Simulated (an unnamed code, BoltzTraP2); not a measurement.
## LiCuBr2 (invented, alpha-NaFeO2 type): deformation potentials from strained cells

What does a small strain do to the gap and valleys of LiCuBr2 (invented, alpha-NaFeO2 type)? The cell was relaxed beforehand at this level; its volume lies 5.7 % under that of the starting entry.

Main program and level: unnamed code; DFT PBEsol, scalar-relativistic, plane waves, PAW.

## 1. Starting point

The structure is trigonal, space group R-3m (No. 166). Conventional cell: a = 3.802 Å, b = 3.802 Å, c = 18.287 Å, α = 90.00°, β = 90.00°, γ = 120.00°. Li has 6 Br at 2.71 Å nearest. Nearest to Cu lie 6 Br at 2.64 Å. Nearest to Br lie 3 Cu at 2.64 Å and 3 Li at 2.71 Å. Farther neighbours and most contacts between anions are not listed.

## 2. Tighter thresholds

The runs that follow take small differences, which need a base closer to rest than an ordinary relaxation gives.

input.yaml reads:

```yaml
crystal:
  lattice:
    - [1.9008310394, 1.0974454737, 6.0955497282]
    - [-1.9008310394, 1.0974454737, 6.0955497282]
    - [0.0, -2.1948904631, 6.0955498154]
  atoms:
    - { symbol: Li, position: [1.0, 0.0, 0.0] }
    - { symbol: Cu, position: [0.5, 0.5, 0.5] }
    - { symbol: Br, position: [0.2466387649, 0.2466387649, 0.2466387649] }
    - { symbol: Br, position: [0.7533612351, 0.7533612351, 0.7533612351] }
kpoints:
  mp_grid: { grid: [9, 9, 9] }
hamiltonian:
  xc: pbesol
scf:
  occupations: { method: fixed }
output:
  forces: true
  stress: true
  eigenvalues: true
relax:
  adjacent_minimum: "off"
  f_tol: 0.001
  max_steps: 60
  cell: { stress_tol: 0.01 }
```

Command:

```console
$ dft run input.yaml --threads 2 --pin off --max-ram 5120MiB --backend cpu --events-out ev --progress --plain --runs-dir out
```

Numbers of over 12 decimals in the logs are rounded to 6 here.

The program printed:

```text
[...]
cell:  # Å, volume = 76.2988 Å³
    - [1.901272, 1.097700, 6.093102]
    - [-1.901272, 1.097700, 6.093102]
    - [0, -2.195400, 6.093102]
  atoms:
    - { symbol: Li, position: [1.0, 1.1102230246251565e-16, 0.0] }
    - { symbol: Cu, position: [0.500000, 0.500000, 0.500000] }
    - { symbol: Br, position: [0.246631, 0.246631, 0.246631] }
    - { symbol: Br, position: [0.753369, 0.753369, 0.753369] }
[key lines of the parts left out:]
SCF converged after 7 iterations
Free energy (F): -12267.867691 eV
Fermi energy:    6.859616 eV
P = ⅓ Tr σ = 0.0004 GPa (0.004 kbar)
```

It took 23 s on 2 threads of Arm Neoverse N1, shared host; peak memory 0.44 GiB; 46 s of CPU time.

Little changed from the start: no atom moved by 0.005 Å and no cell edge by 0.1 %.

This step gave:

```
free energy                         : -12267.8677 eV
pressure                            : 4.05e-4 GPa
energy per atom                     : -3066.9669 eV
volume per atom                     : 19.07 Å³
VBM k                               : 0, 0.4444, 0.4444
CBM k                               : 0, 0, 0
gap on the ground-state mesh        : 1.697 eV
direct gap on the ground-state mesh : 1.808 eV
```

## 3. Effective masses

Central differences along 13 directions give the curvature at each extremum. Two step lengths are used, which the caption names.

input.yaml reads:

```yaml
crystal:
  lattice:
    - [1.9012719911, 1.0977000572, 6.0931018622]
    - [-1.9012719911, 1.0977000572, 6.0931018622]
    - [0.0, -2.1953996304, 6.0931019494]
  atoms:
    - { symbol: Li, position: [1.0, 0.0, 0.0] }
    - { symbol: Cu, position: [0.5, 0.5, 0.5] }
    - { symbol: Br, position: [0.2466310166, 0.2466310166, 0.2466310166] }
    - { symbol: Br, position: [0.7533689834, 0.7533689834, 0.7533689834] }
kpoints:
  mp_grid: { grid: [9, 9, 9] }
hamiltonian:
  xc: pbesol
scf:
  occupations: { method: gaussian, width: 0.01 }
  n_extra_bands: 10
output:
  eigenvalues: true
  eigenstates:
    kpoints:
      - [0.0, 0.0, 0.0]
      - [0.002420775, -0.002420775, 0.0]
      - [0.001397635, 0.001397635, -0.00279527]
      - [0.007757978, 0.007757978, 0.007757978]
      - [0.002700023, -0.000723469, -0.001976554]
      - [0.000723469, -0.002700023, 0.001976554]
      - [0.007197465, 0.003773973, 0.005485719]
      - [-0.003773973, -0.007197465, -0.005485719]
      [... 204 more points cut here ...]
checkpoint:
  read: start.run
  write: ck
  compress: false
  write_wavefunctions: false
  write_every: 100000
```

The program printed:

```text
Warning: checkpoint.read: basis.xc_grid differs: saved 2, current 1 (points along each axis for each point of the dense box; where the key is left out runs that use forces, runs that use the stress, dielectric runs by a finite field, finite-displacement phonons, runs of phonons.displacement_patterns under a GGA or a meta-GGA, phonons by method: dfpt, dielectric runs by the response, runs on support functions, runs on [...]
[...]
--- Band table (eV; the first three rows and the last of 85) ---
  k-point 0: bands = [... 14 lower, 5.7134, 5.8400, 6.7490, 6.7490, 8.5567, 10.0425, 12.6662, 12.6662, ... 6 higher]
  k-point 1: bands = [... 14 lower, 5.8059, 5.9045, 6.5723, 6.6876, 9.1322, 10.6303, 12.4330, 12.9943, ... 6 higher]
  k-point 2: bands = [... 14 lower, 5.9195, 5.9845, 6.4865, 6.5895, 10.0689, 11.2126, 12.8015, 13.7944, ... 6 higher]
  k-point 84: bands = [... 14 lower, 5.7962, 5.9560, 6.5739, 6.7727, 10.2967, 11.1493, 12.8939, 13.7006, ... 6 higher]
[key lines of the parts left out:]
SCF converged after 2 iterations
Free energy (F): -12267.867717 eV
Fermi energy:    7.708236 eV
```

It took 19 s on 2 threads; peak memory 0.46 GiB.

This step gave:

- gap: 1.680 eV
- least direct gap at the extrema: 1.808 eV

Principal masses from central differences at 0.008 and 0.03 1/Å; none where several bands meet, where no mass tensor could be fitted or where the gap at the point is too small for a parabola; further search points (duplicates, points on the flank of a listed extremum, points without a mass tensor) are left out. Band extrema:

```
      band  point  k1    k2    k3  valleys in the zone  degeneracy  E - E_VBM (eV)  direct gap there (eV)  m1 (m_e)  m2 (m_e)  m3 (m_e)  DOS mass of one valley (m_e)  conductivity mass (m_e)  non-parabolicity (1/eV)
conduction      Γ   0     0     0                    1           1            1.68                  1.808     0.262     0.263     0.263                         0.263                    0.263                        -
conduction      F   0  -0.5  -0.5                    3           1           2.125                  2.125     0.467     0.475     0.902                         0.585                    0.561                        -
   valence      F   0  -0.5  -0.5                    3           1               0                  2.125     0.548      1.74      4.32                           1.6                     1.14                        -
```

The refined gap is 1.680 eV, 17 meV under the value on the ground-state mesh, which misses an extremum.

## 4. Strained cell: uniform, +0.5 %

Uniform scaling of the cell gives the volume potentials and the stiffness against it.

The cell differs from the one that the last finished run ended in (a 6.477 → 6.509 Å, b 6.477 → 6.509 Å, c 6.477 → 6.509 Å).

input.yaml reads:

```yaml
crystal:
  lattice:
    - [1.9107783511, 1.1031885575, 6.1235673715]
    - [-1.9107783511, 1.1031885575, 6.1235673715]
    - [0.0, -2.2063766285, 6.1235674592]
  atoms:
    - { symbol: Li, position: [1.0, 0.0, 0.0] }
    - { symbol: Cu, position: [0.5, 0.5, 0.5] }
    - { symbol: Br, position: [0.2466310166, 0.2466310166, 0.2466310166] }
    - { symbol: Br, position: [0.7533689834, 0.7533689834, 0.7533689834] }
kpoints:
  mp_grid: { grid: [6, 6, 6] }
hamiltonian:
  xc: pbesol
scf:
  occupations: { method: gaussian, width: 0.01 }
  n_extra_bands: 7
output:
  forces: true
  stress: true
  eigenvalues: true
  eigenstates:
    kpoints:
      - [0.0, 0.0, 0.0]
      - [0.0, 0.5, 0.5]
      - [0.5, 0.0, 0.5]
      - [0.5, 0.5, 0.0]
      - [0.0, 0.5, 0.5]
      - [0.5, 0.0, 0.5]
      - [0.5, 0.5, 0.0]
  write_potential: true
  volumetric_format: npy
relax:
  adjacent_minimum: "off"
  f_tol: 0.002
  max_steps: 30
```

The program printed:

```text
[...]
--- Relaxed structure (4 steps of the walk, 4 accepted, 0 SCFs on fresh bases) ---
  F+E_penalty+E_count = -12267.86436095 eV   max|allowed force component| = 2.327e-5 eV/Å
  atoms:
    - { symbol: Li, position: [1.0, 5.551115123125783e-17, 5.551115123125783e-17] }
    - { symbol: Cu, position: [0.500000, 0.500000, 0.500000] }
    - { symbol: Br, position: [0.246307, 0.246307, 0.246307] }
    - { symbol: Br, position: [0.753693, 0.753693, 0.753693] }
[key lines of the parts left out:]
SCF converged after 2 iterations
Free energy (F): -12267.864361 eV
Fermi energy:    7.505806 eV
P = ⅓ Tr σ = -0.5999 GPa (-5.999 kbar)
```

Elapsed: 13 s, on 2 threads; peak memory 0.39 GiB; 26 s of CPU time.

Relaxation path:

```
step  energy less that of the first step (eV)  largest force component (eV/Å)
   1                                   0.0000                          0.0338
   2                                  -0.0002                          0.0131
   3                                  -0.0002                          0.0000
   4                                  -0.0002                          0.0000
```

Forces are held to the 12 operations that the run works with; a distortion that breaks them can't arise in this run.

Final coordinates:

```cif
data_structure
_symmetry_space_group_name_H-M 'P 1'
_symmetry_Int_Tables_number 1
_cell_length_a 6.5089
_cell_length_b 6.5089
_cell_length_c 6.5089
_cell_angle_alpha 34.143
_cell_angle_beta 34.143
_cell_angle_gamma 34.143
_cell_volume 77.45
loop_
_atom_site_label
_atom_site_type_symbol
_atom_site_fract_x
_atom_site_fract_y
_atom_site_fract_z
_atom_site_occupancy
Li1 Li 0.00000 0.00000 0.00000 1
Cu2 Cu 0.50000 0.50000 0.50000 1
Br3 Br 0.24631 0.24631 0.24631 1
Br4 Br 0.75369 0.75369 0.75369 1
```

From the run's Fermi level; bands 1 to 18 are filled. Levels at the listed points:

```
 k1   k2   k3  band 16 (eV)  band 17 (eV)  band 18 (eV)  band 19 (eV)  band 20 (eV)  band 21 (eV)
  0    0    0        -1.814       -0.9272       -0.9272        0.8116         2.359         4.983
  0  0.5  0.5        -1.702       -0.8728       -0.8116         1.313         2.474         4.524
0.5    0  0.5        -1.702       -0.8728       -0.8116         1.313         2.474         4.524
0.5  0.5    0        -1.702       -0.8728       -0.8116         1.313         2.474         4.524
  0  0.5  0.5        -1.702       -0.8728       -0.8116         1.313         2.474         4.524
0.5    0  0.5        -1.702       -0.8728       -0.8116         1.313         2.474         4.524
0.5  0.5    0        -1.702       -0.8728       -0.8116         1.313         2.474         4.524
```

The pressure is -0.60 GPa.

## 5. Strained cell: uniform, -0.5 %

The same strain reversed: the difference of the two runs gives the linear term.

The cell differs from the one that the last finished run ended in (a 6.509 → 6.444 Å, b 6.509 → 6.444 Å, c 6.509 → 6.444 Å).

Edit input.yaml of step 4 so:

```diff
@@ -2,5 +2,5 @@
   lattice:
-    - [1.9107783511, 1.1031885575, 6.1235673715]
-    - [-1.9107783511, 1.1031885575, 6.1235673715]
-    - [0.0, -2.2063766285, 6.1235674592]
+    - [1.8917656312, 1.092211557, 6.0626363529]
+    - [-1.8917656312, 1.092211557, 6.0626363529]
+    - [0.0, -2.1844226322, 6.0626364397]
   atoms:
```

The program printed:

```text
[...]
Crystal: 4 atoms, lattice volume = 75.160 Å³
Basis set: ecut = 420 eV, 1467 PW (Γ), FFT grids on a1−a2, a2, −a2+a3, exchange–correlation on 54×90×54 points (8 copies of the dense FFT grid, shifted against one another)
Bands: 25, of which v1, the nominal top of the filled ones, is band 18 counted from 1 (17 counted from 0)
Symmetry: 12 space group operations
[...]
--- Relaxed structure (3 steps of the walk, 3 accepted, 0 SCFs on fresh bases) ---
  F+E_penalty+E_count = -12267.86412214 eV   max|allowed force component| = 5.064e-5 eV/Å
  atoms:
    - { symbol: Li, position: [1.0, 0.0, 0.0] }
    - { symbol: Cu, position: [0.5, 0.5, 0.5] }
    - { symbol: Br, position: [0.246979, 0.246979, 0.246979] }
    - { symbol: Br, position: [0.753021, 0.753021, 0.753021] }
[key lines of the parts left out:]
SCF converged after 5 iterations
Free energy (F): -12267.864122 eV
Fermi energy:    7.933510 eV
P = ⅓ Tr σ = 0.6674 GPa (6.674 kbar)
```

The job ended after 11 s (2 threads; peak memory 0.38 GiB; 22 s of CPU time).

The steps of the relaxation:

```
step  energy less that of the first step (eV)  largest force component (eV/Å)
   1                                   0.0000                          0.0394
   2                                  -0.0002                          0.0128
   3                                  -0.0002                          0.0001
```

Forces are held to the 12 operations that the run works with; a distortion that breaks them can't arise in this run.

Final coordinates:

```xyz
4
Lattice="1.8918 1.0922 6.0626 -1.8918 1.0922 6.0626 0.0000 -2.1844 6.0626" Properties=species:S:1:pos:R:3 pbc="T T T"
Li    1.8918    1.0922    6.0626
Cu    0.0000    0.0000    9.0940
Br    0.0000    0.0000    4.4920
Br    0.0000    0.0000   13.6959
```

From the run's Fermi level; bands 1 to 18 are filled. Levels at the listed points:

```
 k1   k2   k3  band 16 (eV)  band 17 (eV)  band 18 (eV)  band 19 (eV)  band 20 (eV)  band 21 (eV)
  0    0    0        -1.942         -1.01         -1.01        0.8688         2.291         4.913
  0  0.5  0.5        -1.815       -0.9457       -0.8689         1.255         2.416         4.427
0.5    0  0.5        -1.815       -0.9457       -0.8689         1.255         2.416         4.427
0.5  0.5    0        -1.815       -0.9457       -0.8689         1.255         2.416         4.427
  0  0.5  0.5        -1.815       -0.9457       -0.8689         1.255         2.416         4.427
0.5    0  0.5        -1.815       -0.9457       -0.8689         1.255         2.416         4.427
0.5  0.5    0        -1.815       -0.9457       -0.8689         1.255         2.416         4.427
```

The pressure is 0.67 GPa.

## 6. Strained cell: along x, +0.5 %

A stretch along x gives the potentials and stresses for that axis.

Edit input.yaml of step 5 so:

```diff
@@ -2,5 +2,5 @@
   lattice:
-    - [1.8917656312, 1.092211557, 6.0626363529]
-    - [-1.8917656312, 1.092211557, 6.0626363529]
-    - [0.0, -2.1844226322, 6.0626364397]
+    - [1.9107783511, 1.0977000572, 6.0931018622]
+    - [-1.9107783511, 1.0977000572, 6.0931018622]
+    - [0.0, -2.1953996304, 6.0931019494]
   atoms:
```

The program printed:

```text
[...]
Crystal: 4 atoms, lattice volume = 76.680 Å³
Basis set: ecut = 420 eV, 1491 PW (Γ), FFT grids on a1−a2, a2, −a2+a3, exchange–correlation on 54×90×54 points (8 copies of the dense FFT grid, shifted against one another)
Bands: 25, of which v1, the nominal top of the filled ones, is band 18 counted from 1 (17 counted from 0)
Symmetry: 4 space group operations
[...]
--- Relaxed structure (4 steps of the walk, 4 accepted, 0 SCFs on fresh bases) ---
  F+E_penalty+E_count = -12267.86617717 eV   max|allowed force component| = 4.425e-4 eV/Å
  atoms:
    - { symbol: Li, position: [1.0, 1.1102230246251565e-16, 0.0] }
    - { symbol: Cu, position: [0.5, 0.5, 0.5] }
    - { symbol: Br, position: [0.247413, 0.247413, 0.244788] }
    - { symbol: Br, position: [0.752587, 0.752587, 0.755212] }
[key lines of the parts left out:]
SCF converged after 5 iterations
Free energy (F): -12267.866177 eV
Fermi energy:    7.647942 eV
P = ⅓ Tr σ = -0.2005 GPa (-2.005 kbar)
```

It took 27 s on 2 threads; peak memory 0.42 GiB; 53 s of CPU time.

Relaxation path:

```
step  energy less that of the first step (eV)  largest force component (eV/Å)
   1                                   0.0000                          0.0100
   2                                   0.0000                          0.0037
   3                                   0.0000                          0.0030
   4                                   0.0000                          0.0004
```

Forces are held to the 4 operations that the run works with; a distortion that breaks them can't arise in this run.

The relaxed structure:

```
Li Cu Br
1.0
     1.91078    1.09770    6.09310
    -1.91078    1.09770    6.09310
     0.00000   -2.19540    6.09310
Li Cu Br
1 1 2
Cartesian
  1.9108 1.0977 6.0931
  0.0000 0.0000 9.1397
  0.0000 0.0058 4.5065
  0.0000 -0.0058 13.7728
```

From the run's Fermi level; bands 1 to 18 are filled. Levels at the listed points:

```
 k1   k2   k3  band 16 (eV)  band 17 (eV)  band 18 (eV)  band 19 (eV)  band 20 (eV)  band 21 (eV)
  0    0    0        -1.857       -0.9656       -0.9498         0.827         2.323         4.913
  0  0.5  0.5        -1.744       -0.8955       -0.8373         1.297         2.466         4.495
0.5    0  0.5        -1.744       -0.8955       -0.8373         1.297         2.466         4.495
0.5  0.5    0        -1.744        -0.908        -0.827         1.286          2.44         4.486
  0  0.5  0.5        -1.744       -0.8955       -0.8373         1.297         2.466         4.495
0.5    0  0.5        -1.744       -0.8955       -0.8373         1.297         2.466         4.495
0.5  0.5    0        -1.744        -0.908        -0.827         1.286          2.44         4.486
```

## 7. Strained cell: along x, -0.5 %

The opposite sign, so that central differences cancel the even orders.

Edit input.yaml of step 6 so:

```diff
@@ -2,4 +2,4 @@
   lattice:
-    - [1.9107783511, 1.0977000572, 6.0931018622]
-    - [-1.9107783511, 1.0977000572, 6.0931018622]
+    - [1.8917656312, 1.0977000572, 6.0931018622]
+    - [-1.8917656312, 1.0977000572, 6.0931018622]
     - [0.0, -2.1953996304, 6.0931019494]
```

The program printed:

```text
[...]
Crystal: 4 atoms, lattice volume = 75.917 Å³
Basis set: ecut = 420 eV, 1483 PW (Γ), FFT grids on a1−a2, a2, −a2+a3, exchange–correlation on 54×90×54 points (8 copies of the dense FFT grid, shifted against one another)
Bands: 25, of which v1, the nominal top of the filled ones, is band 18 counted from 1 (17 counted from 0)
Symmetry: 4 space group operations
[...]
--- Relaxed structure (5 steps of the walk, 5 accepted, 0 SCFs on fresh bases) ---
  F+E_penalty+E_count = -12267.86606386 eV   max|allowed force component| = 2.957e-4 eV/Å
  atoms:
    - { symbol: Li, position: [1.0, 0.0, -5.551115123125783e-17] }
    - { symbol: Cu, position: [0.5, 0.5, 0.5] }
    - { symbol: Br, position: [0.246002, 0.246002, 0.248255] }
    - { symbol: Br, position: [0.753998, 0.753998, 0.751745] }
[key lines of the parts left out:]
SCF converged after 5 iterations
Free energy (F): -12267.866064 eV
Fermi energy:    7.792848 eV
P = ⅓ Tr σ = 0.2293 GPa (2.293 kbar)
```

It took 33 s on 2 threads; peak memory 0.42 GiB.

The steps of the relaxation:

```
step  energy less that of the first step (eV)  largest force component (eV/Å)
   1                                   0.0000                          0.0133
   2                                   0.0000                          0.0045
   3                                   0.0000                          0.0028
   4                                   0.0000                          0.0022
   5                                   0.0000                          0.0003
```

Forces are held to the 4 operations that the run works with; a distortion that breaks them can't arise in this run.

The relaxed structure:

```cif
data_structure
_symmetry_space_group_name_H-M 'P 1'
_symmetry_Int_Tables_number 1
_cell_length_a 6.4738
_cell_length_b 6.4738
_cell_length_c 6.4765
_cell_angle_alpha 34.106
_cell_angle_beta 34.106
_cell_angle_gamma 33.982
_cell_volume 75.92
loop_
_atom_site_label
_atom_site_type_symbol
_atom_site_fract_x
_atom_site_fract_y
_atom_site_fract_z
_atom_site_occupancy
Li1 Li 0.00000 0.00000 0.00000 1
Cu2 Cu 0.50000 0.50000 0.50000 1
Br3 Br 0.24600 0.24600 0.24825 1
Br4 Br 0.75400 0.75400 0.75175 1
```

From the run's Fermi level; bands 1 to 18 are filled. Levels at the listed points:

```
 k1   k2   k3  band 16 (eV)  band 17 (eV)  band 18 (eV)  band 19 (eV)  band 20 (eV)  band 21 (eV)
  0    0    0        -1.903       -0.9921       -0.9767        0.8469         2.322         4.922
  0  0.5  0.5        -1.777       -0.9291       -0.8469         1.267          2.42         4.452
0.5    0  0.5        -1.777       -0.9291       -0.8469         1.267          2.42         4.452
0.5  0.5    0        -1.777       -0.9158       -0.8585         1.278         2.446         4.462
  0  0.5  0.5        -1.777       -0.9291       -0.8469         1.267          2.42         4.452
0.5    0  0.5        -1.777       -0.9291       -0.8469         1.267          2.42         4.452
0.5  0.5    0        -1.777       -0.9158       -0.8585         1.278         2.446         4.462
```

(Part 1 of 2 ends here.)

[Launcher and loader lines and one remark on files are left out of these logs.]

[Logs are printed without paths, hosts, clocks, repeated set-up lines and the standing remarks that a program may print on its own settings, such as how far it seeks lower states.]

[Hosts, paths, dates, database ids (printed as entryN), source tags and the programs' standing remarks are cut or masked in the printed files.]
